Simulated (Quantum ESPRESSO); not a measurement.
# In2S2, 1 layer: a series in biaxial strain, part 7 of 8

Wanted: a table for In2S2, 1 layer against biaxial strain, and what can be fitted to it.

Quantum ESPRESSO 7.5; plane-wave DFT, PBE, GBRV ultrasoft pseudopotentials.

So far. Step 9 (Relaxing the ions, 3 %): The relaxation lowers the energy by 7 meV an atom.

## Step 11: Relaxation with pw.x, 4 %

m8.relax.in reads:

```
&control
  prefix = 'm8.relax'
  outdir = './out'
  pseudo_dir = './pseudo'
  nstep = 40
  forc_conv_thr = 0.0003
  calculation = 'relax'
  tstress = .true.
/
&system
  ibrav = 0
  nat = 4
  ntyp = 2
  ecutwfc = 50
  ecutrho = 250
  occupations = 'smearing'
  smearing = 'fd'
  degauss = 0.002
/
&electrons
  conv_thr = 1e-09
  mixing_beta = 0.4
  electron_maxstep = 120
  mixing_mode = 'plain'
/
&ions
/
ATOMIC_SPECIES
  S   32.0600  s_pbe_v1.4.uspp.F.UPF
  In  114.8180  in_pbe_v1.4.uspp.F.UPF
CELL_PARAMETERS angstrom
  4.07215405792000 0.00000000000000 0.00000000000000
  -2.03607702896000 3.52658886216000 0.00000000000000
  0.00000000000000 0.00000000000000 20.01255609800000
ATOMIC_POSITIONS crystal
  S   0.333333333300 0.666666666700 0.370537167500
  In  0.000000000000 0.000000000000 0.429412150600
  In  0.000000000000 0.000000000000 0.570587849400
  S   0.333333333300 0.666666666700 0.629462832500
K_POINTS automatic
  12 12 1 0 0 0
```

Command:

```
$ OMP_NUM_THREADS=1 mpirun -n 4 pw.x -nk 4 -in m8.relax.in > m8.relax.out
```

What it wrote:

```text
[banner, memory and clock lines left out]
Program PWSCF v.7.5 starts
[...]
Message from routine setup:
[...]
number of electrons       =        38.00
     number of Kohn-Sham states=           23
     kinetic-energy cutoff     =      50.0000  Ry
     charge density cutoff     =     250.0000  Ry
[...]
number of k points=    19  Fermi-Dirac smearing, width (Ry)=  0.0020
[...]
Dense  grid:   129593 G-vectors     FFT dimensions: (  40,  40, 192)
[...]
negative rho (up, down):  5.071E-04 0.000E+00
     Starting wfcs are   26 randomized atomic wfcs
[...]
negative rho (up, down):  4.475E-04 0.000E+00
[...]
estimated scf accuracy    <       3.80070023 Ry
[...]
negative rho (up, down):  5.004E-04 0.000E+00
[...]
estimated scf accuracy    <       0.05282491 Ry
[...]
negative rho (up, down):  5.476E-04 0.000E+00
[...]
estimated scf accuracy    <       0.01511839 Ry
[...]
negative rho (up, down):  5.736E-04 0.000E+00
[...]
estimated scf accuracy    <       0.00408730 Ry
[...]
negative rho (up, down):  5.873E-04 0.000E+00
[...]
estimated scf accuracy    <       0.00053094 Ry
[...]
negative rho (up, down):  5.982E-04 0.000E+00
[...]
estimated scf accuracy    <       0.00007106 Ry
[...]
negative rho (up, down):  6.021E-04 0.000E+00
[...]
estimated scf accuracy    <       0.00002606 Ry
[...]
negative rho (up, down):  6.041E-04 0.000E+00
[...]
estimated scf accuracy    <       0.00000664 Ry
[...]
negative rho (up, down):  6.057E-04 0.000E+00
[...]
estimated scf accuracy    <       0.00000048 Ry
[...]
negative rho (up, down):  6.066E-04 0.000E+00
[...]
estimated scf accuracy    <       0.00000019 Ry
[...]
negative rho (up, down):  6.072E-04 0.000E+00
[...]
estimated scf accuracy    <       0.00000002 Ry
[...]
negative rho (up, down):  6.075E-04 0.000E+00
[...]
estimated scf accuracy    <          1.3E-09 Ry
[...]
negative rho (up, down):  6.080E-04 0.000E+00
[...]
the Fermi energy is    -1.1991 ev
!    total energy              =    -315.30251903 Ry
     estimated scf accuracy    <          4.3E-10 Ry
     smearing contrib. (-TS)   =      -0.00000000 Ry
     internal energy E=F+TS    =    -315.30251903 Ry
[...]
one-electron contribution =   -1103.62061310 Ry
     hartree contribution      =     565.99094174 Ry
     xc contribution           =     -92.29696127 Ry
     ewald contribution        =     314.62411360 Ry
     convergence has been achieved in  13 iterations
     negative rho (up, down):  6.080E-04 0.000E+00
[...]
Total force =     0.039553     Total SCF correction =     0.000122
[...]
negative rho (up, down):  6.080E-04 0.000E+00
[...]
negative rho (up, down):  6.048E-04 0.000E+00
[...]
negative rho (up, down):  6.007E-04 0.000E+00
[...]
estimated scf accuracy    <       0.00047248 Ry
[...]
negative rho (up, down):  5.994E-04 0.000E+00
[...]
estimated scf accuracy    <       0.00034677 Ry
[...]
negative rho (up, down):  5.984E-04 0.000E+00
[...]
estimated scf accuracy    <       0.00000629 Ry
[...]
negative rho (up, down):  5.978E-04 0.000E+00
[...]
estimated scf accuracy    <       0.00000200 Ry
[...]
negative rho (up, down):  5.975E-04 0.000E+00
[...]
estimated scf accuracy    <       0.00000021 Ry
[...]
negative rho (up, down):  5.973E-04 0.000E+00
[...]
estimated scf accuracy    <          7.9E-09 Ry
[...]
negative rho (up, down):  5.971E-04 0.000E+00
[...]
estimated scf accuracy    <          4.2E-09 Ry
[...]
negative rho (up, down):  5.970E-04 0.000E+00
[...]
the Fermi energy is    -1.1654 ev
!    total energy              =    -315.30383765 Ry
     estimated scf accuracy    <          6.7E-11 Ry
     smearing contrib. (-TS)   =      -0.00000000 Ry
     internal energy E=F+TS    =    -315.30383765 Ry
[...]
one-electron contribution =   -1103.25580414 Ry
     hartree contribution      =     565.82911895 Ry
     xc contribution           =     -92.30735146 Ry
     ewald contribution        =     314.43019900 Ry
     convergence has been achieved in   8 iterations
     negative rho (up, down):  5.970E-04 0.000E+00
[...]
Total force =     0.027347     Total SCF correction =     0.000021
[...]
negative rho (up, down):  5.970E-04 0.000E+00
[...]
negative rho (up, down):  5.938E-04 0.000E+00
[...]
negative rho (up, down):  5.904E-04 0.000E+00
[...]
estimated scf accuracy    <       0.00035829 Ry
[...]
negative rho (up, down):  5.893E-04 0.000E+00
[...]
estimated scf accuracy    <       0.00024937 Ry
[...]
negative rho (up, down):  5.884E-04 0.000E+00
[...]
estimated scf accuracy    <       0.00000536 Ry
[...]
negative rho (up, down):  5.879E-04 0.000E+00
[...]
estimated scf accuracy    <       0.00000212 Ry
[...]
negative rho (up, down):  5.876E-04 0.000E+00
[...]
estimated scf accuracy    <       0.00000024 Ry
[...]
negative rho (up, down):  5.875E-04 0.000E+00
[...]
estimated scf accuracy    <          7.4E-09 Ry
[...]
negative rho (up, down):  5.874E-04 0.000E+00
[...]
estimated scf accuracy    <          6.3E-09 Ry
[...]
negative rho (up, down):  5.873E-04 0.000E+00
[...]
estimated scf accuracy    <          4.7E-10 Ry
[...]
negative rho (up, down):  5.872E-04 0.000E+00
[...]
the Fermi energy is    -1.1687 ev
!    total energy              =    -315.30471442 Ry
     estimated scf accuracy    <          1.1E-11 Ry
     smearing contrib. (-TS)   =      -0.00000000 Ry
     internal energy E=F+TS    =    -315.30471442 Ry
[...]
one-electron contribution =   -1103.41639475 Ry
     hartree contribution      =     565.92905910 Ry
     xc contribution           =     -92.31852144 Ry
     ewald contribution        =     314.50114267 Ry
     convergence has been achieved in   9 iterations
     negative rho (up, down):  5.872E-04 0.000E+00
[...]
Total force =     0.016193     Total SCF correction =     0.000011
[...]
negative rho (up, down):  5.872E-04 0.000E+00
[...]
negative rho (up, down):  5.866E-04 0.000E+00
[...]
negative rho (up, down):  5.836E-04 0.000E+00
[...]
estimated scf accuracy    <       0.00031505 Ry
[...]
negative rho (up, down):  5.828E-04 0.000E+00
[...]
estimated scf accuracy    <       0.00018862 Ry
[...]
negative rho (up, down):  5.822E-04 0.000E+00
[...]
estimated scf accuracy    <       0.00000549 Ry
[...]
negative rho (up, down):  5.819E-04 0.000E+00
[...]
estimated scf accuracy    <          4.9E-11 Ry
[...]
negative rho (up, down):  5.848E-04 0.000E+00
[...]
the Fermi energy is    -1.1152 ev
!    total energy              =    -315.30544354 Ry
     estimated scf accuracy    <          5.0E-12 Ry
     smearing contrib. (-TS)   =      -0.00000000 Ry
     internal energy E=F+TS    =    -315.30544354 Ry
[...]
one-electron contribution =   -1107.98989859 Ry
     hartree contribution      =     568.24543025 Ry
     xc contribution           =     -92.34304055 Ry
     ewald contribution        =     316.78206534 Ry
     convergence has been achieved in  10 iterations
     negative rho (up, down):  5.848E-04 0.000E+00
[...]
Total force =     0.008835     Total SCF correction =     0.000012
[...]
negative rho (up, down):  5.848E-04 0.000E+00
[...]
negative rho (up, down):  5.859E-04 0.000E+00
[...]
negative rho (up, down):  5.886E-04 0.000E+00
[...]
estimated scf accuracy    <       0.00026365 Ry
[...]
negative rho (up, down):  5.897E-04 0.000E+00
[...]
estimated scf accuracy    <       0.00013273 Ry
[...]
negative rho (up, down):  5.902E-04 0.000E+00
[...]
estimated scf accuracy    <       0.00000364 Ry
[...]
negative rho (up, down):  5.906E-04 0.000E+00
[...]
estimated scf accuracy    <       0.00000209 Ry
[...]
negative rho (up, down):  5.908E-04 0.000E+00
[...]
estimated scf accuracy    <       0.00000004 Ry
[...]
negative rho (up, down):  5.909E-04 0.000E+00
[...]
estimated scf accuracy    <       0.00000001 Ry
[...]
negative rho (up, down):  5.910E-04 0.000E+00
[...]
estimated scf accuracy    <          5.9E-10 Ry
[...]
negative rho (up, down):  5.911E-04 0.000E+00
[...]
estimated scf accuracy    <          8.9E-11 Ry
[...]
negative rho (up, down):  5.912E-04 0.000E+00
[...]
estimated scf accuracy    <          1.3E-11 Ry
[...]
negative rho (up, down):  5.912E-04 0.000E+00
[...]
the Fermi energy is    -1.1129 ev
!    total energy              =    -315.30561758 Ry
     estimated scf accuracy    <          5.0E-13 Ry
     smearing contrib. (-TS)   =      -0.00000000 Ry
     internal energy E=F+TS    =    -315.30561758 Ry
[...]
one-electron contribution =   -1111.48927996 Ry
     hartree contribution      =     569.99514301 Ry
     xc contribution           =     -92.34908590 Ry
     ewald contribution        =     318.53760527 Ry
     convergence has been achieved in  10 iterations
     negative rho (up, down):  5.912E-04 0.000E+00
[...]
Total force =     0.007829     Total SCF correction =     0.000001
[...]
negative rho (up, down):  5.912E-04 0.000E+00
[...]
negative rho (up, down):  5.928E-04 0.000E+00
[...]
negative rho (up, down):  5.987E-04 0.000E+00
[...]
estimated scf accuracy    <       0.00090636 Ry
[...]
negative rho (up, down):  6.015E-04 0.000E+00
[...]
estimated scf accuracy    <       0.00045127 Ry
[...]
negative rho (up, down):  6.030E-04 0.000E+00
[...]
estimated scf accuracy    <       0.00001072 Ry
[...]
negative rho (up, down):  6.040E-04 0.000E+00
[...]
estimated scf accuracy    <       0.00000644 Ry
[...]
negative rho (up, down):  6.047E-04 0.000E+00
[...]
estimated scf accuracy    <       0.00000012 Ry
[...]
negative rho (up, down):  6.050E-04 0.000E+00
[...]
estimated scf accuracy    <       0.00000003 Ry
[...]
negative rho (up, down):  6.053E-04 0.000E+00
[...]
estimated scf accuracy    <          1.2E-09 Ry
[...]
negative rho (up, down):  6.055E-04 0.000E+00
[...]
estimated scf accuracy    <          3.1E-10 Ry
[...]
negative rho (up, down):  6.056E-04 0.000E+00
[...]
estimated scf accuracy    <          2.8E-11 Ry
[...]
negative rho (up, down):  6.058E-04 0.000E+00
[...]
the Fermi energy is    -1.1091 ev
!    total energy              =    -315.30580323 Ry
     estimated scf accuracy    <          2.7E-12 Ry
     smearing contrib. (-TS)   =      -0.00000000 Ry
     internal energy E=F+TS    =    -315.30580323 Ry
[...]
one-electron contribution =   -1117.40599467 Ry
     hartree contribution      =     572.94978832 Ry
     xc contribution           =     -92.35741117 Ry
     ewald contribution        =     321.50781428 Ry
     convergence has been achieved in  10 iterations
     negative rho (up, down):  6.058E-04 0.000E+00
[...]
Total force =     0.004716     Total SCF correction =     0.000008
[...]
negative rho (up, down):  6.058E-04 0.000E+00
[...]
negative rho (up, down):  6.076E-04 0.000E+00
[...]
negative rho (up, down):  6.117E-04 0.000E+00
[...]
estimated scf accuracy    <       0.00030816 Ry
[...]
negative rho (up, down):  6.135E-04 0.000E+00
[...]
estimated scf accuracy    <       0.00012547 Ry
[...]
negative rho (up, down):  6.146E-04 0.000E+00
[...]
estimated scf accuracy    <       0.00000284 Ry
[...]
negative rho (up, down):  6.152E-04 0.000E+00
[...]
estimated scf accuracy    <       0.00000190 Ry
[...]
negative rho (up, down):  6.156E-04 0.000E+00
[...]
estimated scf accuracy    <       0.00000006 Ry
[...]
negative rho (up, down):  6.159E-04 0.000E+00
[...]
estimated scf accuracy    <       0.00000001 Ry
[...]
negative rho (up, down):  6.160E-04 0.000E+00
[...]
estimated scf accuracy    <          1.4E-09 Ry
[...]
negative rho (up, down):  6.161E-04 0.000E+00
[...]
estimated scf accuracy    <          5.6E-10 Ry
[...]
negative rho (up, down):  6.162E-04 0.000E+00
[...]
estimated scf accuracy    <          2.0E-11 Ry
[...]
negative rho (up, down):  6.163E-04 0.000E+00
[...]
the Fermi energy is    -1.1061 ev
!    total energy              =    -315.30584303 Ry
     estimated scf accuracy    <          3.8E-12 Ry
     smearing contrib. (-TS)   =      -0.00000000 Ry
     internal energy E=F+TS    =    -315.30584303 Ry
[...]
one-electron contribution =   -1120.56402123 Ry
     hartree contribution      =     574.52372908 Ry
     xc contribution           =     -92.36032334 Ry
     ewald contribution        =     323.09477246 Ry
     convergence has been achieved in  10 iterations
     negative rho (up, down):  6.163E-04 0.000E+00
[...]
Total force =     0.001599     Total SCF correction =     0.000013
[...]
negative rho (up, down):  6.163E-04 0.000E+00
[...]
negative rho (up, down):  6.162E-04 0.000E+00
[...]
negative rho (up, down):  6.166E-04 0.000E+00
[...]
estimated scf accuracy    <       0.00000168 Ry
[...]
negative rho (up, down):  6.167E-04 0.000E+00
[...]
estimated scf accuracy    <       0.00000105 Ry
[...]
negative rho (up, down):  6.169E-04 0.000E+00
[...]
estimated scf accuracy    <       0.00000003 Ry
[...]
negative rho (up, down):  6.169E-04 0.000E+00
[...]
estimated scf accuracy    <       0.00000001 Ry
[...]
negative rho (up, down):  6.170E-04 0.000E+00
[...]
estimated scf accuracy    <          1.4E-09 Ry
[...]
negative rho (up, down):  6.170E-04 0.000E+00
[...]
estimated scf accuracy    <          9.4E-11 Ry
[...]
negative rho (up, down):  6.170E-04 0.000E+00
[...]
estimated scf accuracy    <          2.4E-11 Ry
[...]
negative rho (up, down):  6.171E-04 0.000E+00
[...]
the Fermi energy is    -1.1107 ev
!    total energy              =    -315.30584677 Ry
     estimated scf accuracy    <          7.2E-13 Ry
     smearing contrib. (-TS)   =      -0.00000000 Ry
     internal energy E=F+TS    =    -315.30584677 Ry
[...]
one-electron contribution =   -1120.49603351 Ry
     hartree contribution      =     574.48804881 Ry
     xc contribution           =     -92.35931589 Ry
     ewald contribution        =     323.06145382 Ry
     convergence has been achieved in   8 iterations
     negative rho (up, down):  6.171E-04 0.000E+00
[...]
Total force =     0.000565     Total SCF correction =     0.000005
[...]
negative rho (up, down):  6.171E-04 0.000E+00
[...]
```

It took 6.6 min on 4 MPI ranks of Intel Xeon Platinum 8259CL at 2.50GHz (Skylake/Cascade Lake), shared host; peak memory 0.96 GiB; 26 min of CPU time.

(Continued in part 8 of 8.)

[Logs are printed without paths, hosts, clocks, repeated set-up lines and the standing remarks that a program may print on its own settings, such as how far it seeks lower states.]

[Hosts, paths, dates, database ids (printed as entryN), source tags and the programs' standing remarks are cut or masked in the printed files.]

[Maps of the electrostatic potential energy from the unnamed code leave out the sawtooth potential of an applied field or a dipole correction, so their vacuum need not be flat; planar profiles and work functions include it.]
